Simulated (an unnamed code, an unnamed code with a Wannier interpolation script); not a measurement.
Rows from a G0W0 calculation on PdS2 (1T monolayer) (unnamed code; G0W0 on PBE, plane waves, PAW; 12×12×1 mesh, 501 empty bands, screening to 80 eV), in eV. Spin-orbit coupling is left out.

```csv
row,Σx,Σc,Vxc,Z
A,-17.79,-2.97,-21.33,0.64
B,-21.04,2.31,-18.50,0.67
C,-17.31,-2.36,-20.22,0.68
D,-16.87,-3.08,-20.53,0.65
E,-18.08,1.81,-16.00,0.66
F,-17.91,1.48,-16.19,0.67
```

Which rows are filled states and which are empty ones, and how can one tell?

Filled: B, E and F. Empty: A, C and D. The sign of Σc tells: for a filled state bare exchange, which holds its interaction with itself, lies below Vxc (Σx − Vxc is -1.7 eV or lower here) and screening gives part back as a positive Σc. For an empty state Σx lies above Vxc (+2.9 eV or more) and the Coulomb hole leaves Σc negative.

Run time: 36 min on 8 threads of Intel Xeon at 2.70GHz, shared host (unnamed code, G0W0, PBE, PdS2, 3 atoms, k-mesh 12×12×1, cutoff 420 eV, 501 empty bands, screening cutoff 80 eV, contour deformation).

[Paths, hosts, dates, memory and timing lines, banners, echoed tables and standing remarks are left out of the program output.]

[Logs are printed without paths, hosts, clocks, repeated set-up lines and the standing remarks that a program may print on its own settings, such as how far it seeks lower states.]

[Runs of the session that timed out or met a known fault of the program may be left out.]

[Hosts, paths, dates, database ids (printed as entryN), source tags and the programs' standing remarks are cut or masked in the printed files.]
